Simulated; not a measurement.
# F-terminated C(111) slab, 1 bilayer: phonon inputs changed, part 2 of 2

Wanted: the effect of changed and faulty phonon settings on F-terminated C(111) slab, 1 bilayer.

DFT PBE, scalar-relativistic, plane waves, PAW.

So far, highest frequency on the path or at a solved wavevector (cm⁻¹): step 3 (the dispersion) 1297.

## Step 4: Test: a key typed from memory

The change under test: a key typed from memory. Against the base run the input also has no typed dielectric and Born tensors, no q mesh and a cap on SCF iterations.

File input.yaml:

```yaml
crystal:
  lattice:
    - [2.6061419076, 2.9803e-06, 0.0]
    - [-1.3030735348, 2.2569836076, 0.0]
    - [0.0, 0.0, 30.3505438204]
  atoms:
    - { symbol: C, position: [0.0, 0.0, 0.26000765] }
    - { symbol: C, position: [0.3333333333, 0.6666666667, 0.2762361187] }
    - { symbol: F, position: [0.0, 0.0, 0.2148061178] }
    - { symbol: F, position: [0.3333333333, 0.6666666667, 0.3214376509] }
  periodic: [true, true, false]
kpoints:
  mp_grid: { grid: [12, 12, 1] }
hamiltonian:
  xc: pbe
scf:
  occupations: { method: fixed }
  max_iter: 80
output:
  eigenvalues: true
phonons:
  method: dfpt
  nq: [2, 2, 2]
```

The run is started by

```sh
$ dft run input.yaml --threads 8 --pin off --max-ram 14336MiB --backend cpu --events-out ev --progress --plain --runs-dir out
```

Numbers of over 12 decimals in the logs are rounded to 6 here.

Log:

```text
Error: YAML parse error: error: line 23 column 3: unknown field `nq`, expected one of method, supercell, amplitude, qpath, qmesh, interpolated_qmesh, qpoints, eigenvectors, temperatures, dr2_threshold, exx_dynamical_matrix_threshold, symmetry_images, mixed_precision, dielectric, raman, dynamical_quadrupoles, non_analytic_term, field_mesh, carrier_screening, isolated, response_accuracy, lo_to_directions, rigid_motions [...]
  --> <input>:23:3
   |
21 | phonons:
22 |   method: dfpt
23 |   nq: [2, 2, 2]
   |   ^ unknown field `nq`, expected one of method, supercell, amplitude, qpath, qmesh, interpolated_qmesh, qpoints, eigenvectors, temperatures, dr2_threshold, exx_dynamical_matrix_threshold, symmetry_images, mixed_precision, dielectric, raman, dynamical_quadrupoles, non_analytic_term, field_mesh, carrier_screening, isolated, response_accuracy, lo_to_directions, rigid_motions, displaced_sites, displacement_patterns, masses, electron_phonon_deformation_potentials, third_order, lattice_thermal_conductivity, electrical_resistivity, superconductivity, electron_phonon_force_constants, electron_occupations, carrier_mobility, self_consistent, thermal_expansion, commensurate_couplings
```

Run time: 0.5 s. Hardware: 8 threads of Arm Neoverse V2, shared host; peak memory 0.022 GiB.

The input was rejected at the start.

The program's message: “Error: YAML parse error: error: line 23 column 3: unknown field `nq`, expected one of method, supercell, amplitude, qpath, qmesh, interpolated_qmesh, qpoints, eigenvectors, temperatures, dr2_threshold …”

A key was misspelt on purpose.

## Step 5: Test: symmetry off

The change under test: symmetry off. The result should not change, only the cost. Against the base run the input also has no typed dielectric and Born tensors and no q mesh.

Edit input.yaml of step 4 so:

```diff
@@ -10,2 +10,3 @@
     - { symbol: F, position: [0.3333333333, 0.6666666667, 0.3214376509] }
+  symmetry: { detect: false }
   periodic: [true, true, false]
@@ -17,3 +18,2 @@
   occupations: { method: fixed }
-  max_iter: 80
 output:
@@ -22,2 +22 @@
   method: dfpt
-  nq: [2, 2, 2]
```

Log:

```text
[...]
Crystal: 4 atoms, lattice volume = 178.523 Å³
Basis set: ecut = 420 eV, 3575 PW (Γ), exchange–correlation on 36×36×432 points (8 copies of the dense FFT grid, shifted against one another)
Bands: 15, of which v1, the nominal top of the filled ones, is band 11 counted from 1 (10 counted from 0)
Symmetry: 1 space group operations
k-points: 74 of 144 (time reversal used)
[...]
SCF iter   1: F=—  HF=-2116.315121 eV  |F-HF|=—  |Δ(HF+E_count)|=         —  Δρ=3.96e-3  dr2=1.05e-2  ethr=1.77e-3  ⟨swp⟩=7.8  Hψ=7523  notcnv=0  defer=138
[...]
SCF iter  10: F=-2116.314672 eV  HF=-2116.314672 eV  |F-HF|=4.05e-11  |Δ(HF+E_count)|=  3.54e-10  Δρ=1.19e-7  dr2=1.70e-11  ethr=1.00e-12  ⟨swp⟩=21.7  Hψ=10779  notcnv=0
SCF 1 converged in 10 iterations: F = -2116.314672 eV  dr2 = 1.70e-11
[...]
SCF converged after 10 iterations
Free energy (F): -2116.314672 eV
[...]
Internal energy: -2116.314672 eV  (E = F + TS)
E sigma→0 (E₀):  -2116.314672 eV
Fermi energy:    -7.703687 eV
[...]
--- Band table (eV; the first three rows and the last of 74) ---
  k-point 0: bands = [... 7 lower, -10.8193, -10.8193, -7.7037, -7.7037, -4.4946, -0.3387, -0.3387, -0.2916]
  k-point 1: bands = [... 7 lower, -10.9386, -10.8442, -8.1649, -7.8681, -4.1260, -0.3163 (-0.3165°), -0.0659, 0.0674]
  k-point 2: bands = [... 7 lower, -11.2547, -10.9208, -9.1340, -8.2298, -3.4381, -0.1982 (-0.1982°), 0.5027, 0.7442]
  k-point 73: bands = [... 7 lower, -12.3009, -11.7611, -11.2769, -9.1226, -2.2716, 1.0421, 1.2843, 4.9484]
  ° read free of the cell's end (the report's vacuum.weakly_bound_levels)
[...]
k mesh reduced under 1 symmetry operation, with k and −k counted as one. Each operation leaves every solved perturbation unchanged. A smaller set is not used because the run's symmetry group and k mesh have no further operation
  ASR residual: 1.894e-4 → 0.000e0 eV/Å²; symmetrization residual: 2.969e-6 eV/Å²
  ASR residual per site (eV/Å²): 1.65e-4 1.89e-4 1.35e-4 1.12e-4
[...]
non-analytic LO–TO correction: not included (Born effective charges unavailable; polar crystals: no LO–TO splitting at Γ)
```

Elapsed: 34 s, on 8 threads; peak memory 0.97 GiB.

This step gave:

- sum-rule residual before enforcement: 1.89e-4 eV/Å²

Without the LO-TO term. Patterns of degenerate modes are one choice out of their space. The modes at Γ (shares of kinetic energy by element, %):

| mode | frequency (cm⁻¹) | symmetry | C % | F % |
| --- | --- | --- | --- | --- |
| 1 | 0.0 | acoustic | 39 | 61 |
| 2 | 0.0 | acoustic | 39 | 61 |
| 3 | 0.0 | acoustic | 39 | 61 |
| 4 | 255.3 | Eg | 1 | 99 |
| 5 | 255.3 | Eg | 1 | 99 |
| 6 | 318.0 | Eu | 61 | 39 |
| 7 | 318.0 | Eu | 61 | 39 |
| 8 | 673.6 | A1g | 8 | 92 |
| 9 | 1187.2 | Eg | 99 | 1 |
| 10 | 1187.2 | Eg | 99 | 1 |
| 11 | 1195.7 | A2u | 61 | 39 |
| 12 | 1296.7 | A1g | 92 | 8 |

With symmetry off the modes at Γ move by less than 0.1 cm⁻¹.

## Step 6: Outcome

```json
{
  "highest optical mode at the zone centre (no LO-TO term), base": "1297 cm⁻¹",
  "lowest optical zone-centre mode, base": "255 cm⁻¹",
  "highest optical mode at the zone centre (no LO-TO term), symmetry off": "1297 cm⁻¹",
  "lowest optical zone-centre mode, symmetry off": "255 cm⁻¹"
}
```

What this shows: With a key typed from memory the run was refused at the start: a misspelt key. With symmetry off the modes at Γ move by less than 0.1 cm⁻¹. In a sheet or slab the interpolated bending branch near Γ is rough, since the rotational sum rule isn't imposed. Dielectric tensors refer to the cell with its vacuum. The starting cell was built on a prototype and not taken from a measurement. These are harmonic frequencies at zero temperature: anharmonic shifts, linewidths and thermal expansion are left out.

[Logs are printed without paths, hosts, clocks, repeated set-up lines and the standing remarks that a program may print on its own settings, such as how far it seeks lower states.]

[Hosts, paths, dates, database ids (printed as entryN), source tags and the programs' standing remarks are cut or masked in the printed files.]
